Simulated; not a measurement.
System: Te2Mo monolayer (2H).

The cell holds 3 atoms: 1 Mo and 2 Te. Cell: a = 3.491 Å, b = 3.491 Å, c = 31.000 Å, α = 90.0°, β = 90.0°, γ = 120.0°. Vacuum lies along c.

```xyz
3
Lattice="3.4910 0.0000 0.0000 -1.7455 3.0233 0.0000 0.0000 0.0000 31.0000" Properties=species:S:1:pos:R:3
Mo    0.0000    2.0155   10.0000
Te    1.7455    1.0078   11.8034
Te    1.7455    1.0078    8.1966
```

Method: DFT PBEsol, scalar-relativistic, plane waves, PAW. Run with cutoff 420 eV, 12×12×1 k-mesh, fixed occupations. Values taken over the cell's volume include its vacuum. Dielectric tensors refer to the cell with its vacuum. Spin-orbit coupling is left out, which can matter for the heavy elements here. The starting cell was built on a prototype and not taken from a measurement.

Q: Predict the Born charge (rows field, columns displacement).

Neutrality makes the Born charges add up to zero. The most electronegative element, Mo, alone carries negative charge. Symmetry leaves 2 kinds of site among the 3 atoms, and equivalent atoms share their principal values. Mean Born charge (rows field, columns displacement): Mo1 -2.26, Te2 1.13 e.

Born charge (rows field, columns displacement) (e), principal values of the symmetric part by kind of site:

```
atom  atoms with these values    low  middle   high   mean
 Mo1                        1  -3.31   -3.31  -0.16  -2.26
 Te2                        2   0.08    1.66   1.66   1.13
```

In full for Te2:

```
1.66 0.00 0.00
0.00 1.66 0.00
0.00 0.00 0.08
```

Run time: 14 min on 8 threads of AMD EPYC 7R43 (Zen 3), shared host (DFPT phonons and Raman tensors, PBEsol, Te2Mo, 3 atoms, k-mesh 12×12×1, cutoff 420 eV).

[Logs are printed without paths, hosts, clocks, repeated set-up lines and the standing remarks that a program may print on its own settings, such as how far it seeks lower states.]

[Hosts, paths, dates, database ids (printed as entryN), source tags and the programs' standing remarks are cut or masked in the printed files.]
